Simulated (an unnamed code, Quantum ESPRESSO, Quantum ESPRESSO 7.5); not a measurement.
## Complex bands of GaN, zinc blende type, lattice constant set to 4.481 Å

Wanted: the complex band structure of GaN, zinc blende type, lattice constant set to 4.481 Å, as for a tunnel barrier.

Main program and level: Quantum ESPRESSO 7.5; plane-wave DFT, LDA, GBRV ultrasoft pseudopotentials (cross-check by the unnamed code with PAW datasets).

## (1) Set-up

Symmetry: F-43m, No. 216, cubic system. Conventional cell: a = 4.481 Å, b = 4.481 Å, c = 4.481 Å, α = 90.00°, β = 90.00°, γ = 90.00°. Nearest to Ga lie 4 N at 1.94 Å. Nearest to N lie 4 Ga at 1.94 Å. Farther neighbours and most contacts between anions are not listed.

## (2) SCF with pw.x

pwcond needs a cell whose third axis lies along the current and stands perpendicular to the other two.

Input file scf.in:

```
&control
  prefix = 'scf'
  outdir = './out'
  pseudo_dir = './pseudo'
  calculation = 'scf'
  tprnfor = .true.
/
&system
  ibrav = 0
  nat = 4
  ntyp = 2
  ecutwfc = 40
  ecutrho = 200
  occupations = 'fixed'
  nbnd = 28
/
&electrons
  conv_thr = 1e-09
  mixing_beta = 0.6
  electron_maxstep = 120
/
ATOMIC_SPECIES
  Ga  69.7230  ga_lda_v1.4.uspp.F.UPF
  N   14.0070  n_lda_v1.2.uspp.F.UPF
CELL_PARAMETERS angstrom
  3.16854548649692 0.00000000000000 0.00000000000000
  0.00000000000000 3.16854548649692 0.00000000000000
  0.00000000000000 0.00000000000000 4.48100000000000
ATOMIC_POSITIONS crystal
  Ga  0.000000000000 0.000000000000 0.000000000000
  N   0.500000000000 0.000000000000 0.250000000000
  Ga  0.500000000000 0.500000000000 0.500000000000
  N   0.000000000000 0.500000000000 0.750000000000
K_POINTS automatic
  8 8 6 0 0 0
```

Launch:

```
OMP_NUM_THREADS=1 mpirun -n 2 pw.x -nk 2 -in scf.in > scf.out
```

What it wrote:

```text
Program PWSCF v.7.5 starts
[citation notice left out]

     Parallel version (MPI & OpenMP), running on       2 processor cores
     Number of MPI processes:                 2
     Threads/MPI process:                     1

     MPI processes distributed on     1 nodes
[...]
Current dimensions of program PWSCF are:
     Max number of different atomic species (ntypx) = 10
     Max number of k-points (npk) =  40000
     Max angular momentum in pseudopotentials (lmaxx) =  4
     Found identity + ( -0.5000 -0.5000 -0.5000) symmetry
     This is a supercell, fractional translations are disabled
     Message from routine setup:
     using ibrav=0 with symmetry is DISCOURAGED, use correct ibrav instead

     K-points division:     npool     =       2
     Subspace diagonalization in iterative solution of the eigenvalue problem:
     a serial algorithm will be used

     G-vector sticks info
     --------------------
     sticks:   dense  smooth     PW     G-vecs:    dense   smooth      PW
     Sum         577     457    145                14559    10283    1875

     Using Slab Decomposition

     bravais-lattice index     =            0
     lattice parameter (alat)  =       5.9877  a.u.
     unit-cell volume          =     303.5928 (a.u.)^3
     number of atoms/cell      =            4
     number of atomic types    =            2
     number of electrons       =        48.00
     number of Kohn-Sham states=           28
     kinetic-energy cutoff     =      40.0000  Ry
     charge density cutoff     =     200.0000  Ry
     scf convergence threshold =      1.0E-09
     mixing beta               =       0.6000
     number of iterations used =            8  plain     mixing
     Exchange-correlation= SLA  PZ   NOGX NOGC
                           (   1   1   0   0   0   0   0)

     celldm(1)=   5.987683  celldm(2)=   0.000000  celldm(3)=   0.000000
     celldm(4)=   0.000000  celldm(5)=   0.000000  celldm(6)=   0.000000

     crystal axes: (cart. coord. in units of alat)
               a(1) = (   1.000000   0.000000   0.000000 )
               a(2) = (   0.000000   1.000000   0.000000 )
               a(3) = (   0.000000   0.000000   1.414214 )

     reciprocal axes: (cart. coord. in units 2 pi/alat)
               b(1) = (  1.000000  0.000000  0.000000 )
               b(2) = (  0.000000  1.000000  0.000000 )
               b(3) = (  0.000000  0.000000  0.707107 )

     PseudoPot. # 1 for Ga read from file:
     ./pseudo/ga_lda_v1.4.uspp.F.UPF
     Pseudo is Ultrasoft + core correction, Zval = 19.0
     Generated by new atomic code, or converted to UPF format
     Using radial grid of  871 points,  6 beta functions with:
                l(1) =   0
                l(2) =   0
                l(3) =   1
                l(4) =   1
                l(5) =   2
                l(6) =   2
     Q(r) pseudized with  8 coefficients,  rinner =    1.250   1.250   1.250
                                                       1.250   1.250

     PseudoPot. # 2 for N  read from file:
     ./pseudo/n_lda_v1.2.uspp.F.UPF
     Pseudo is Ultrasoft + core correction, Zval =  5.0
     Generated by new atomic code, or converted to UPF format
     Using radial grid of  729 points,  4 beta functions with:
                l(1) =   0
                l(2) =   0
                l(3) =   1
                l(4) =   1
     Q(r) pseudized with  8 coefficients,  rinner =    0.900   0.900   0.900

     atomic species   valence    mass     pseudopotential
     Ga               19.00    69.72300     Ga( 1.00)
     N                 5.00    14.00700     N ( 1.00)

      8 Sym. Ops. (no inversion) found

   Cartesian axes

     site n.     atom                  positions (alat units)
         1        Ga     tau(   1) = (   0.0000000   0.0000000   0.0000000  )
         2        N      tau(   2) = (   0.5000000   0.0000000   0.3535534  )
         3        Ga     tau(   3) = (   0.5000000   0.5000000   0.7071068  )
         4        N      tau(   4) = (   0.0000000   0.5000000   1.0606602  )

     number of k points=    60
                       cart. coord. in units 2pi/alat
        k(    1) = (   0.0000000   0.0000000   0.0000000), wk =   0.0052083
        k(    2) = (   0.0000000   0.0000000   0.1178511), wk =   0.0104167
        k(    3) = (   0.0000000   0.0000000   0.2357023), wk =   0.0104167
        k(    4) = (   0.0000000   0.0000000  -0.3535534), wk =   0.0052083
        k(    5) = (   0.0000000   0.1250000   0.0000000), wk =   0.0208333
        k(    6) = (   0.0000000   0.1250000   0.1178511), wk =   0.0416667
        k(    7) = (   0.0000000   0.1250000   0.2357023), wk =   0.0416667
        k(    8) = (   0.0000000   0.1250000  -0.3535534), wk =   0.0208333
        k(    9) = (   0.0000000   0.2500000   0.0000000), wk =   0.0208333
        k(   10) = (   0.0000000   0.2500000   0.1178511), wk =   0.0416667
[...]
k(   60) = (  -0.5000000  -0.5000000  -0.3535534), wk =   0.0052083

     Dense  grid:    14559 G-vectors     FFT dimensions: (  27,  27,  40)

     Smooth grid:    10283 G-vectors     FFT dimensions: (  25,  25,  36)

     Estimated max dynamical RAM per process >      50.17 MB

     Estimated total dynamical RAM >      96.78 MB

     Check: negative core charge=   -0.000002

     Initial potential from superposition of free atoms

     starting charge      46.0000, renormalised to      48.0000
     Starting wfcs are   32 randomized atomic wfcs

     total cpu time spent up to now is        1.3 secs

     per-process dynamical memory:    34.2 Mb

     Self-consistent Calculation

     iteration #  1     ecut=    40.00 Ry     beta= 0.60
     Davidson diagonalization with overlap
     ethr =  1.00E-02,  avg # of iterations =  2.4

     total cpu time spent up to now is        2.4 secs

     total energy              =    -864.92232087 Ry
     estimated scf accuracy    <      10.26302002 Ry

     iteration #  2     ecut=    40.00 Ry     beta= 0.60
[...]
total energy              =    -869.60964092 Ry
     estimated scf accuracy    <       5.95578119 Ry

     iteration #  3     ecut=    40.00 Ry     beta= 0.60
[...]
total energy              =    -870.42473297 Ry
     estimated scf accuracy    <       0.27207032 Ry

     iteration #  4     ecut=    40.00 Ry     beta= 0.60
[...]
total energy              =    -870.41009297 Ry
     estimated scf accuracy    <       0.05710964 Ry

     iteration #  5     ecut=    40.00 Ry     beta= 0.60
[...]
total energy              =    -870.42601651 Ry
     estimated scf accuracy    <       0.00199987 Ry

     iteration #  6     ecut=    40.00 Ry     beta= 0.60
[...]
total energy              =    -870.42653435 Ry
     estimated scf accuracy    <       0.00022218 Ry

     iteration #  7     ecut=    40.00 Ry     beta= 0.60
[...]
total energy              =    -870.42658646 Ry
     estimated scf accuracy    <       0.00001022 Ry

     iteration #  8     ecut=    40.00 Ry     beta= 0.60
[...]
total energy              =    -870.42658822 Ry
     estimated scf accuracy    <       0.00000084 Ry

     iteration #  9     ecut=    40.00 Ry     beta= 0.60
[...]
total energy              =    -870.42658841 Ry
     estimated scf accuracy    <          7.1E-09 Ry

     iteration # 10     ecut=    40.00 Ry     beta= 0.60
[...]
total energy              =    -870.42658841 Ry
     estimated scf accuracy    <          2.7E-09 Ry

     iteration # 11     ecut=    40.00 Ry     beta= 0.60
[...]
End of self-consistent calculation

          k = 0.0000 0.0000 0.0000 (  1281 PWs)   bands (ev):

   -81.5555 -81.5538 -81.5538 -81.5534 -81.5534 -81.5534  -5.2059  -4.0937
    -2.7637  -2.7637  -2.7637  -2.6790  -2.4412  -2.4412  -2.4222  -2.4222
    -2.3405  -0.5874   4.4636   7.9607   7.9607  10.7576  10.7577  10.7577
    12.6096  14.0217  17.3200  20.9832

          k = 0.0000 0.0000 0.1179 (  1277 PWs)   bands (ev):

   -81.5559 -81.5539 -81.5539 -81.5531 -81.5531 -81.5531  -5.0964  -4.1209
    -2.7445  -2.7445  -2.7405  -2.6645  -2.4657  -2.4657  -2.4303  -2.4166
    -2.3460  -0.9506   4.9491   8.1183   8.1183   9.9413  10.5253  10.5253
    13.4455  14.2819  17.4225  20.3642

          k = 0.0000 0.0000 0.2357 (  1297 PWs)   bands (ev):

   -81.5549 -81.5540 -81.5539 -81.5539 -81.5538 -81.5538  -4.8080  -4.2280
    -2.6909  -2.6909  -2.6557  -2.6276  -2.5302  -2.5302  -2.4330  -2.4018
    -2.3610  -1.6631   6.0468   8.5639   8.5639   8.6477   9.9369   9.9369
    14.6697  14.9349  17.6579  19.1187

          k = 0.0000 0.0000-0.3536 (  1298 PWs)   bands (ev):

   -81.5543 -81.5543 -81.5539 -81.5539 -81.5539 -81.5539  -4.4675  -4.4675
    -2.6132  -2.6132  -2.6132  -2.6132  -2.5948  -2.5948  -2.3814  -2.3814
    -2.2333  -2.2333   7.3302   7.3302   9.2163   9.2163   9.2163   9.2163
    15.3357  15.3357  18.0745  18.0745

          k = 0.0000 0.1250 0.0000 (  1284 PWs)   bands (ev):

   -81.5555 -81.5545 -81.5539 -81.5535 -81.5532 -81.5530  -5.0839  -4.0931
    -2.7509  -2.7445  -2.7257  -2.6626  -2.4681  -2.4543  -2.4278  -2.4194
    -2.3526  -0.5031   4.5573   7.2931   8.1053   9.7083  10.4843  10.7096
    13.4797  14.6176  17.7919  20.4428

          k = 0.0000 0.1250 0.1179 (  1298 PWs)   bands (ev):

   -81.5557 -81.5543 -81.5541 -81.5540 -81.5533 -81.5533  -4.9843  -4.1192
    -2.7383  -2.7349  -2.6808  -2.6499  -2.4900  -2.4815  -2.4271  -2.4210
    -2.3528  -0.8377   4.9249   7.5549   8.2547   8.9813  10.4994  10.5756
    13.8973  14.8586  17.8584  20.1315

[...]
highest occupied, lowest unoccupied level (ev):    10.7577   12.6096

!    total energy              =    -870.42658841 Ry
     estimated scf accuracy    <          5.3E-10 Ry

     The total energy is the sum of the following terms:
     one-electron contribution =    -670.25128360 Ry
     hartree contribution      =     360.26178968 Ry
     xc contribution           =    -106.45604911 Ry
     ewald contribution        =    -453.98104538 Ry

     convergence has been achieved in  11 iterations

     Forces acting on atoms (cartesian axes, Ry/au):

     atom    1 type  1   force =     0.00000000    0.00000000    0.00000000
     atom    2 type  2   force =     0.00000000    0.00000000    0.00000148
     atom    3 type  1   force =     0.00000000    0.00000000    0.00000000
     atom    4 type  2   force =     0.00000000    0.00000000   -0.00000148

     Total force =     0.000002     Total SCF correction =     0.000001
     SCF correction compared to forces is large: reduce conv_thr to get better values

[...]
=------------------------------------------------------------------------------=
   JOB DONE.
=------------------------------------------------------------------------------=
```

It took 14 s on 2 MPI ranks of Intel Xeon Platinum 8488C (Sapphire Rapids), shared host; peak memory 0.2 GiB.

Numbers from this step:

* free energy: -11842.7570 eV
* valence top, on the run's zero: 10.76 eV
* conduction bottom, on the run's zero: 12.61 eV
* gap by band count: 1.852 eV

The program's own clock; routines nest. Time by routine:

```csv
routine,wall time (s),calls
PWSCF,13.72,1
electrons,12.26,1
c_bands,10.34,11
cegterg,9.66,330
h_psi,6.11,1261
vloc_psi,4.9,1261
fftw,4.69,59964
sum_band,1.63,11
init_run,1.1,1
calbec,0.88,1711
cdiaghg,0.82,1231
h_psi:calbec,0.63,1261
wfcinit,0.45,1
s_psi,0.45,1261
```

The run needed 11 iterations to bring the estimated error under 1e-09 Ry.

(Part 1 of 4 ends here.)

[Logs are printed without paths, hosts, clocks, repeated set-up lines and the standing remarks that a program may print on its own settings, such as how far it seeks lower states.]

[Hosts, paths, dates, database ids (printed as entryN), source tags and the programs' standing remarks are cut or masked in the printed files.]

[Maps of the electrostatic potential energy from the unnamed code leave out the sawtooth potential of an applied field or a dipole correction, so their vacuum need not be flat; planar profiles and work functions include it.]
